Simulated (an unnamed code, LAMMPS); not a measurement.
# Glassy 74SiO2-7MgO-10SrO-10ZnO (mol %) (115 atoms): cost and accuracy of settings, part 4 of 5

Aim: see how far forces, energy, pressure and gap of glassy 74SiO2-7MgO-10SrO-10ZnO (mol %) (115 atoms) move when the settings change, and what each change costs. A setting counts as converged where the r.m.s. difference of forces stays under 1 % of the r.m.s. force.

unnamed code; Kohn-Sham DFT, PBE, PAW (set soft_2), plane waves.

The cell: 31 Si, 3 Mg, 4 Sr, 4 Zn and 73 O. The quench rate of 50 K/ps is many orders above laboratory rates. The starting topology of bonds comes from the classical model. Only the Γ point is sampled in the main run, in a cell whose shortest periodic width is 12 Å.

So far. Step 8 (Cutoff 250 eV): Forces differ from the reference by 138 meV/Å r.m.s., 10 % of their size, far over a tolerance of 1 %; the energy by +1211 meV/atom, the pressure by +1.9 GPa and the gap by -0.052 eV. The setting is coarser than the default on purpose. Step 9 (JTH PAW set (1380 eV)): Forces differ from the reference by 78 meV/Å r.m.s., 5.8 % of their size; the pressure by -1.3 GPa.

## 10. Support functions medium

With localised support functions most steps grow linearly with size, though the diagonalisation grows faster unless the density matrix is cut; this run measures error and cost at this size. Besides, the program derives a nominal cutoff of 464 eV for this run, against the reference's 420.

This step: Kohn-Sham DFT, PBE, PAW (set soft_2), localised support functions (medium) (unnamed code).

The input, input.yaml:

```yaml
crystal:
  lattice:
    - [11.78924, 0.0, 0.0]
    - [0.0, 11.78924, 0.0]
    - [0.0, 0.0, 11.78924]
  atoms:
    [... the 115 atom lines of step 3 ...]
kpoints:
  mp_grid: { grid: [1, 1, 1] }
hamiltonian:
  xc: pbe
scf:
  occupations: { method: fixed }
  eigensolver: { kind: { support_functions: { accuracy: medium } } }
  max_iter: 150
output:
  forces: true
  stress: true
  populations: true
  dos:
    method: { smearing: { sigma: 0.1 } }
    de: 0.1
    projected: { site_lists: { Mg: [Mg], O: [O], Si: [Si], Sr: [Sr], Zn: [Zn] } }
  eigenvalues: true
```

The run is started by

```bash
> dft run input.yaml --threads 8 --pin off --max-ram 15872MiB --backend cpu --events-out ev --progress --plain --runs-dir out
```

Numbers of over 12 decimals in the logs are rounded to 6 here.

Output:

```text
Warning: scf.eigensolver.kind.support_functions: disabling space-group detection — the functions' gradient is summed over unrotated k-points, so no spatial operation reduces the k-mesh or symmetrises the density; time reversal is kept, so that k and −k are solved as one point where they differ and the mesh holds both, and exact exchange and, on two spinor components, a DFT+U term hold to it where the run has them: [...]
Warning: basis.ecutwfc = 464 eV, auto-derived: no grid that the accuracy of the support functions lays serves the files at the lower one that their records recommend; a deck with other species or settings can derive another value
settings of this run that can trade accuracy for cost: scf.eigensolver.kind.support_functions [...]
[...]
Crystal: 115 atoms, lattice volume = 1638.541 Å³
Basis set: ecut = 464 eV, 37193 PW (Γ), exchange–correlation on 180×180×180 points (8 copies of the dense FFT grid, shifted against one another)
Bands: 408, of which v1, the nominal top of the filled ones, is band 340 counted from 1 (339 counted from 0)
Symmetry: 1 space group operations
k-points: 1
[...]
SCF iter   1: F=—  HF=-94456.588016 eV  |F-HF|=—  |Δ(HF+E_count)|=         —  Δρ=1.11e-1  dr2=2.03e2  ethr=1.00e-1
[...]
SCF iter  17: F=—  HF=-94469.772522 eV  |F-HF|=—  |Δ(HF+E_count)|=   2.42e-3  Δρ=2.27e-5  dr2=5.26e-6  ethr=4.79e-10  κ⁻¹=2.6e-4(r=7)
SCF iter  18: F=-94469.774525 eV  HF=-94469.774526 eV  |F-HF|=7.78e-7  |Δ(HF+E_count)|=   2.00e-3  Δρ=6.10e-6  dr2=8.37e-7  ethr=4.79e-10
SCF 1 converged in 18 iterations: F = -94469.807695 eV  dr2 = 8.37e-7
[...]
output.dos: on the support functions the solved levels are converged up to 6.101 eV from the Fermi level, so that the curves end at 5.462 eV, below the run's highest bands: a larger scf.n_extra_bands or scf.max_iter (beside forces or a stress its default or more) can extend them
SCF converged after 18 iterations
[...]
Free energy (F): -94469.807695 eV
[...]
Internal energy: -94469.807695 eV  (E = F + TS)
E sigma→0 (E₀):  -94469.807695 eV
Fermi energy:    4.697510 eV
[...]
Σ components = -94469.807695   (vs F -94469.807695, Δ=0.00e0)
--- Forces (eV/Å), atoms counted from 1 ---
  atom   1  Si    -0.91864901     0.80478042    -2.28804060
  atom   2  Si     1.05598251     1.71970422    -1.42493589
  atom   3  Si     0.67129818     2.09351680    -0.09633384
  atom   4  Si    -1.58966893     0.35245169    -1.59378700
[...]
atom 115  O     -0.51249676     0.16244207     0.83699358
  max |Σ_I F_I| component: 3.45e-3 eV/Å
--- Stress (GPa, compression-positive) ---
        5.691519      -0.163794       2.071015
       -0.163795       4.037118      -1.322973
        2.071015      -1.322975       2.850987
  P = ⅓ Tr σ = 4.1932 GPa (41.932 kbar)
--- Band table (eV) ---
[...]
--- Löwdin populations: 115 sites ---
  site symbol       q [e]
     0     Si      2.1899
     1     Si      2.1986
     2     Si      2.2083
[...]
114      O      6.9736
  spilling = 0.012700 (of n_electrons = 680.000000)
[...]
```

The job ended after 2.7 min (8 threads of Arm Neoverse V2, shared host; peak memory 4.4 GiB).

The program notes that the band table was not solved further than the SCF left it and it switched symmetry off.

Keys that differ from the reference: support_functions.accuracy = "medium" and scf.max_iter = 150.

Forces differ from the reference by 0.70 meV/Å r.m.s., 0.052 % of their size, well within a tolerance of 1 %; the energy by -5.0 meV/atom. It took 2.7 min and 18 cycles; the reference's time can't be set against it, since the two runs asked for unlike analyses.

## 11. Functional RPBE

This functional strengthens the gradient correction of exchange, which tends to weaken binding against PBE.

This step: Kohn-Sham DFT, RPBE, PAW (set soft_2), plane waves (unnamed code).

input.yaml, the sections that differ from step 10:

```yaml
hamiltonian:
  xc: rpbe
scf:
  occupations: { method: fixed }
output:
  forces: true
  stress: true
  populations: true
  dos:
    method: { smearing: { sigma: 0.08 } }
    de: 0.1
    projected: { site_lists: { Mg: [Mg], O: [O], Si: [Si], Sr: [Sr], Zn: [Zn] } }
  eigenvalues: true
# crystal, kpoints: as in step 10
```

Output:

```text
[...]
Crystal: 115 atoms, lattice volume = 1638.541 Å³
Basis set: ecut = 420 eV, 31967 PW (Γ), exchange–correlation on 160×160×160 points (8 copies of the dense FFT grid, shifted against one another)
Bands: 455, of which v1, the nominal top of the filled ones, is band 340 counted from 1 (339 counted from 0)
Symmetry: 1 space group operations
[...]
k-points: 1
[...]
SCF iter   1: F=—  HF=-94749.969821 eV  |F-HF|=—  |Δ(HF+E_count)|=         —  Δρ=4.39e-3  dr2=3.80e-1  ethr=1.77e-3  ⟨swp⟩=5.0  Hψ=1787  notcnv=0  defer=110
[...]
SCF iter   9: F=—  HF=-94749.910029 eV  |F-HF|=—  |Δ(HF+E_count)|=   1.34e-6  Δρ=6.03e-6  dr2=4.39e-7  ethr=2.96e-10  ⟨swp⟩=2.0  Hψ=672  notcnv=0  defer=110
SCF iter  10: F=-94749.910029 eV  HF=-94749.910029 eV  |F-HF|=1.02e-8  |Δ(HF+E_count)|=   2.52e-7  Δρ=1.94e-6  dr2=5.69e-8  ethr=1.47e-11  ⟨swp⟩=21.0  Hψ=3148  notcnv=0
SCF 1 converged in 10 iterations: F = -94749.910029 eV  dr2 = 5.69e-8
[...]
SCF converged after 10 iterations
Free energy (F): -94749.910029 eV
[...]
Internal energy: -94749.910029 eV  (E = F + TS)
E sigma→0 (E₀):  -94749.910029 eV
Fermi energy:    4.897371 eV
[...]
Σ components = -94749.910029   (vs F -94749.910029, Δ=0.00e0)
--- Forces (eV/Å), atoms counted from 1 ---
  atom   1  Si    -0.91285312     0.81382603    -2.31124433
  atom   2  Si     1.09796631     1.75891113    -1.42612443
  atom   3  Si     0.65688771     2.10275575    -0.12066862
  atom   4  Si    -1.60163434     0.33467911    -1.60530948
[...]
atom 115  O     -0.39909523     0.23291045     0.91960998
  max |Σ_I F_I| component: 1.07e-4 eV/Å
--- Stress (GPa, compression-positive) ---
        8.758788      -0.204083       2.074842
       -0.204084       7.014934      -1.227113
        2.074841      -1.227115       5.938413
  P = ⅓ Tr σ = 7.2374 GPa (72.374 kbar)
--- Band table (eV) ---
[...]
--- Löwdin populations: 115 sites ---
  site symbol       q [e]
     0     Si      2.1697
     1     Si      2.1789
     2     Si      2.1886
[...]
114      O      6.9848
  spilling = 0.012573 (of n_electrons = 680.000000)
```

It took 19 s on 8 threads; peak memory 2.4 GiB.

Forces differ from the reference by 63 meV/Å r.m.s., 4.7 % of their size; the pressure by +3.0 GPa and the gap by +0.11 eV.

## 12. With basis.ecutwfc = "300 eV"

Changed here: basis.ecutwfc = "300 eV".

This step: Kohn-Sham DFT, PBE, PAW (set soft_2), plane waves (unnamed code).

input.yaml, as its differences from that of step 11:

```diff
@@ -10,3 +10,3 @@
 hamiltonian:
-  xc: rpbe
+  xc: pbe
 scf:
@@ -22 +22,3 @@
   eigenvalues: true
+basis:
+  ecutwfc: "300 eV"
```

Output:

```text
[...]
Crystal: 115 atoms, lattice volume = 1638.541 Å³
Basis set: ecut = 300 eV, 19381 PW (Γ), exchange–correlation on 144×144×144 points (8 copies of the dense FFT grid, shifted against one another)
Bands: 455, of which v1, the nominal top of the filled ones, is band 340 counted from 1 (339 counted from 0)
Symmetry: 1 space group operations
[...]
k-points: 1
[...]
SCF iter   1: F=—  HF=-94436.248666 eV  |F-HF|=—  |Δ(HF+E_count)|=         —  Δρ=1.71e-2  dr2=1.26e0  ethr=1.77e-3  ⟨swp⟩=5.0  Hψ=1645  notcnv=0  defer=111
[...]
SCF iter  11: F=-94436.272624 eV  HF=-94436.272624 eV  |F-HF|=1.06e-8  |Δ(HF+E_count)|=   2.55e-8  Δρ=1.33e-6  dr2=2.72e-8  ethr=1.47e-11  ⟨swp⟩=19.0  Hψ=2750  notcnv=0
SCF 1 converged in 11 iterations: F = -94436.272624 eV  dr2 = 2.72e-8
[...]
SCF converged after 11 iterations
Free energy (F): -94436.272624 eV
[...]
Internal energy: -94436.272624 eV  (E = F + TS)
E sigma→0 (E₀):  -94436.272624 eV
Fermi energy:    4.694834 eV
[...]
--- Forces (eV/Å), atoms counted from 1 ---
  atom   1  Si    -0.91784998     0.80473651    -2.29590772
  atom   2  Si     1.07982482     1.75361764    -1.41802486
  atom   3  Si     0.65322286     2.09016511    -0.11360096
  atom   4  Si    -1.58274250     0.33734511    -1.61337757
  atom   5  Si     0.86128968    -0.45839590     3.62899256
  atom   6  Si    -0.13073414    -1.08503121     0.90944075
  atom   7  Si    -2.58623245    -0.63977068     0.68271996
  atom   8  Si     1.75088428     1.39614547    -1.02736433
  atom   9  Si     0.61905465    -0.20468463    -1.23138111
  atom  10  Si    -1.76306934     2.32752770     1.02776220
  atom  11  Si     0.32795008    -0.85561023    -2.05352284
  atom  12  Si    -1.38600107     0.08991388     2.71762729
  atom  13  Si     0.64662376    -0.58259395     1.00358934
  atom  14  Si    -2.44338894    -0.87795245     1.33476580
[...]
atom 114  O      0.67627416     0.20141709     3.21026033
  atom 115  O     -0.55013540     0.15267057     0.86870501
  max |Σ_I F_I| component: 1.27e-4 eV/Å
--- Stress (GPa, compression-positive) ---
        5.652792      -0.161972       2.102502
       -0.161972       4.006485      -1.347505
        2.102502      -1.347507       2.867583
  P = ⅓ Tr σ = 4.1756 GPa (41.756 kbar)
--- Band table (eV) ---
[...]
--- Löwdin populations: 115 sites ---
  site symbol       q [e]
     0     Si      2.1737
     1     Si      2.1826
     2     Si      2.1923
[...]
114      O      6.9871
  spilling = 0.011919 (of n_electrons = 680.000000)
```

The job ended after 13 s (8 threads; peak memory 1.7 GiB).

Forces differ from the reference by 23 meV/Å r.m.s., 1.7 % of their size, over a tolerance of 1 %; the energy by +287 meV/atom and the gap by -0.018 eV.

## 13. What each setting buys

Each row is set against the plane-wave reference (Kohn-Sham DFT, PBE, PAW (set soft_2), plane waves; r.m.s. force component 1.35 eV/Å). Energies are set beside the reference only for runs with its functional, potentials and electron count. The program adds a Pulay correction for the finite basis to its stress, so pressure follows the cutoff otherwise than in a code without one. Times are for 8 threads of Arm Neoverse V2, shared host. The reference's time includes grids, which some other runs skip.

| run | Δ force, r.m.s. (meV/Å) | share of r.m.s. force (%) | Δ energy (meV/atom) | Δ pressure (GPa) | Δ gap (eV) | cycles | time | host memory (GiB) |
| --- | --- | --- | --- | --- | --- | --- | --- | --- |
| reference | - | - | - | - | - | 10 | 21 s | 2.4 |
| functional r2SCAN (500 eV) | 132 | 9.75 | - | -4.46 | 0.458 | 11 | 45 s | 5.0 |
| charge -1 (smearing 0.025 eV, spin polarised) | 154 | 11.3 | - | - | - | 16 | 44 s | 4.0 |
| k-mesh 2×2×2 | 2.23 | 0.164 | -0.515 | 0.0059 | 0.0081 | 10 | 3.6 min | 12 |
| functional HSE06 | 168 | 12.4 | - | -4.35 | 1.49 | 18 | 5.5 min | 6.2 |
| cutoff 250 eV | 138 | 10.2 | 1211 | 1.88 | -0.0519 | 11 | 10 s | 1.4 |
| JTH PAW set (1380 eV) | 78.4 | 5.79 | - | -1.33 | -0.0014 | 14 | 2.1 min | 15 |
| support functions medium | 0.705 | 0.0521 | -5.03 | 0.0044 | -5.0e-4 | 18 | 2.7 min | 4.4 |
| functional RPBE | 63.3 | 4.67 | - | 3.05 | 0.115 | 10 | 19 s | 2.4 |
| basis.ecutwfc = "300 eV" | 22.6 | 1.67 | 287 | -0.0132 | -0.0181 | 11 | 13 s | 1.7 |

## 14. What the reference run shows

The comparisons rest on this run, so its electronic structure is set out here.

Neighbours are counted within 2.17 Å (O-Si), 3.05 Å (O-Sr), 2.33 Å (O-Zn), 2.43 Å (O-Mg), cutoffs set anew for this text.

Length of the force by element and coordination:

| element | coordination | atoms | mean length of the force (eV/Å) | spread | least | most |
| --- | --- | --- | --- | --- | --- | --- |
| Mg | all | 3 | 1.45 | 0.360 | 0.947 | 1.77 |
| Mg | 3 | 2 | 1.70 | 0.0689 | 1.63 | 1.77 |
| Mg | 4 | 1 | 0.947 | 0 | 0.947 | 0.947 |
| O | all | 73 | 1.93 | 1.10 | 0.256 | 6.25 |
| O | 2 | 51 | 1.84 | 1.08 | 0.256 | 6.25 |
| O | 3 | 21 | 2.22 | 1.08 | 0.817 | 5.44 |
| O | 4 | 1 | 0.769 | 0 | 0.769 | 0.769 |
| Si | all | 31 | 2.70 | 0.826 | 1.34 | 4.82 |
| Sr | all | 4 | 1.10 | 0.424 | 0.447 | 1.50 |
| Sr | 4 | 1 | 1.50 | 0 | 1.50 | 1.50 |
| Sr | 5 | 1 | 0.447 | 0 | 0.447 | 0.447 |
| Sr | 6 | 2 | 1.22 | 0.227 | 0.996 | 1.45 |
| Zn | all | 4 | 1.56 | 0.780 | 0.769 | 2.86 |
| Zn | 3 | 2 | 1.05 | 0.283 | 0.769 | 1.33 |
| Zn | 4 | 2 | 2.07 | 0.788 | 1.28 | 2.86 |

Löwdin charges by element and coordination (they lack the spilled electrons, 0.075 e an atom on average):

| element | coordination | atoms | mean charge (e) | spread | least | most |
| --- | --- | --- | --- | --- | --- | --- |
| Mg | all | 3 | 1.64 | 0.0117 | 1.63 | 1.66 |
| Mg | 3 | 2 | 1.65 | 0.0057 | 1.64 | 1.66 |
| Mg | 4 | 1 | 1.63 | 0 | 1.63 | 1.63 |
| O | all | 73 | -0.872 | 0.106 | -1.27 | -0.76 |
| O | 2 | 51 | -0.829 | 0.0707 | -1.03 | -0.76 |
| O | 3 | 21 | -0.957 | 0.0869 | -1.06 | -0.831 |
| O | 4 | 1 | -1.27 | 0 | -1.27 | -1.27 |
| Si | all | 31 | 1.75 | 0.041 | 1.65 | 1.81 |
| Sr | all | 4 | 1.79 | 0.0085 | 1.78 | 1.80 |
| Sr | 4 | 1 | 1.78 | 0 | 1.78 | 1.78 |
| Sr | 5 | 1 | 1.78 | 0 | 1.78 | 1.78 |
| Sr | 6 | 2 | 1.80 | 0.003 | 1.79 | 1.80 |
| Zn | all | 4 | 1.48 | 0.0175 | 1.46 | 1.50 |
| Zn | 3 | 2 | 1.46 | 4.0e-4 | 1.46 | 1.46 |
| Zn | 4 | 2 | 1.50 | 0.0011 | 1.50 | 1.50 |

States in the cell by windows of 1 eV, zero at the Fermi level; the larger projections on atomic orbitals stand beside the total:

| from (eV) | to (eV) | total | O p | Si p | Zn d | O s |
| --- | --- | --- | --- | --- | --- | --- |
| -18 | -17 | 24.8 | 0.4 | 1.4 | 0.0 | 8.6 |
| -17 | -16 | 10.0 | 0.2 | 0.3 | 0.0 | 2.5 |
| -16 | -15 | 1.9 | 0.0 | 0.2 | 0.0 | 1.0 |
| -15 | -12 | 0.0 | 0.0 | 0.0 | 0.0 | 0.0 |
| -12 | -11 | 7.4 | 4.9 | 0.3 | 0.0 | 0.3 |
| -11 | -10 | 14.5 | 9.8 | 0.8 | 0.0 | 0.7 |
| -10 | -9 | 16.8 | 11.8 | 1.7 | 0.1 | 0.8 |
| -9 | -8 | 25.2 | 18.1 | 3.6 | 0.8 | 0.7 |
| -8 | -7 | 44.2 | 30.4 | 7.3 | 5.1 | 0.3 |
| -7 | -6 | 42.0 | 22.0 | 3.0 | 14.6 | 0.8 |
| -6 | -5 | 66.1 | 46.9 | 4.1 | 10.8 | 2.0 |
| -5 | -4 | 79.1 | 68.0 | 3.5 | 3.6 | 1.7 |
| -4 | -3 | 74.4 | 67.3 | 2.0 | 2.2 | 0.9 |
| -3 | -2 | 74.3 | 68.8 | 1.4 | 2.0 | 0.5 |
| -2 | -1 | 28.0 | 26.3 | 0.5 | 0.4 | 0.2 |
| -1 | 0 | 5.2 | 4.9 | 0.1 | 0.1 | 0.0 |
| 0 | 1 | 0.8 | 0.8 | 0.0 | 0.0 | 0.0 |
| 1 | 2 | 2.0 | 0.1 | 0.0 | 0.0 | 0.3 |
| 2 | 3 | 5.2 | 0.4 | 0.2 | 0.0 | 0.4 |
| 3 | 4 | 11.6 | 0.9 | 1.1 | 0.0 | 1.0 |
| 4 | 5 | 23.3 | 1.5 | 3.4 | 0.0 | 1.8 |

The curve was stored every 0.10 eV, coarse against its broadening of 0.08 eV, so these counts are rough.

With fixed occupations the program's Fermi level is the highest filled level; weight inside the gap is the broadening of levels at its edges.

Between -26 and -18 eV lie 133 more states.

The stored curve holds about 648 of the 680 electrons; the rest, give or take the few that broadening carries across the Fermi level, lie in deeper levels below its range.

The levels nearest the highest filled one (over half full), pooled over k-points and spins:

| level less the highest filled one (eV) | occupation |
| --- | --- |
| -1.46 | 2 |
| -1.27 | 2 |
| -1.12 | 2 |
| -0.724 | 2 |
| -0.169 | 2 |
| 0 | 2 |
| 1.57 | 0 |
| 2.64 | 0 |
| 2.90 | 0 |
| 3.00 | 0 |
| 3.15 | 0 |
| 3.41 | 0 |

Valence density in the ab plane at fractional z = 0.090, with atoms of Si and Mg and Sr and O within 0.2 Å of it. It is the smooth field of the valence electrons, not physical close to the nuclei.

Ten steps, logarithmic in the rise over the least value, from '0' (0 e/Å³) to '9' (18 e/Å³), each cell a mean:
```
112221122221000122212211000110000
000112221100012332113332112221000
000123431000125654222332123442100
000124431000136774211111124543100
000012221000125653100000012321000
000011110000022221000000000000000
000012221000487410000000000000000
000135653101699510000000000000000
000136764100365211100000000000000
000125653100000011110122221012332
200012322111000001111246642135554
211111123443200001112357753235555
211221124676411123322245542124553
011221124676422346642111110011221
001110002344311356752100000000000
000000000112211234431000000000000
000000000012443211100000000000000
000000000024554200000000000123210
000000000013553100000000001355542
100000000012222100000000001455553
112210000111111233210000001355542
246531113432212466520000000123321
367753235664212467531000000000001
256542234553111345421000000000001
```
Columns run along a (11.8 Å), rows up along b (11.8 Å). Atoms in or near the plane, at fractional coordinates: Si at (0.56, 0.94), Mg at (0.41, 0.69), Sr at (0.89, 0.18), O at (0.31, 0.45), O at (0.19, 0.64), O at (0.07, 0.05), O at (0.72, 0.52), O at (0.46, 0.85).

Electrostatic potential energy in the ab plane at fractional z = 0.090, with atoms of Si and Mg and Sr and O within 0.2 Å of it. With pseudopotentials it is smooth inside the atoms' cores, unlike the true potential.

Ten even steps from '0' (-51 eV) to '9' (10 eV), each cell a mean:
```
999974236899999862015899999999999
999987778999999861004789988889999
999998889999996345447889876579999
999998789999983027889999987568999
999999999999996469999999998899999
999988999998878899999999999999999
999888899987412589999999999999999
999986468987200389999999999999999
999982127988634789999999999998889
899985458999888999999999999987667
789987667899999999988874479862004
789987556778999999877741158850002
899998776213799998888885589873115
899999998313655763379999999987778
999999999876300342269999999999889
999999999997300377799999999999999
999999999998645789999999999998889
999999999997447999999999998876678
899999999998558999999999988620147
899999999999889999999999987400006
999999999998878888999999988610037
964589999888878733699999998876678
830167665347888621489999999999999
964464235458999865578999999999999
```
Columns run along a (11.8 Å; values clipped at the 3rd and 97th percentile), rows up along b (11.8 Å). Atoms in or near the plane, at fractional coordinates: Si at (0.56, 0.94), Mg at (0.41, 0.69), Sr at (0.89, 0.18), O at (0.31, 0.45), O at (0.19, 0.64), O at (0.07, 0.05), O at (0.72, 0.52), O at (0.46, 0.85).

Mean Löwdin charges: Mg +1.64, O -0.87, Si +1.75, Sr +1.79, Zn +1.48 e (they miss 1.3 % of the electrons, so they add up to more than the cell's charge).

(Continued in part 5 of 5.)

[Logs are printed without paths, hosts, clocks, repeated set-up lines and the standing remarks that a program may print on its own settings, such as how far it seeks lower states.]

[Hosts, paths, dates, database ids (printed as entryN), source tags and the programs' standing remarks are cut or masked in the printed files.]
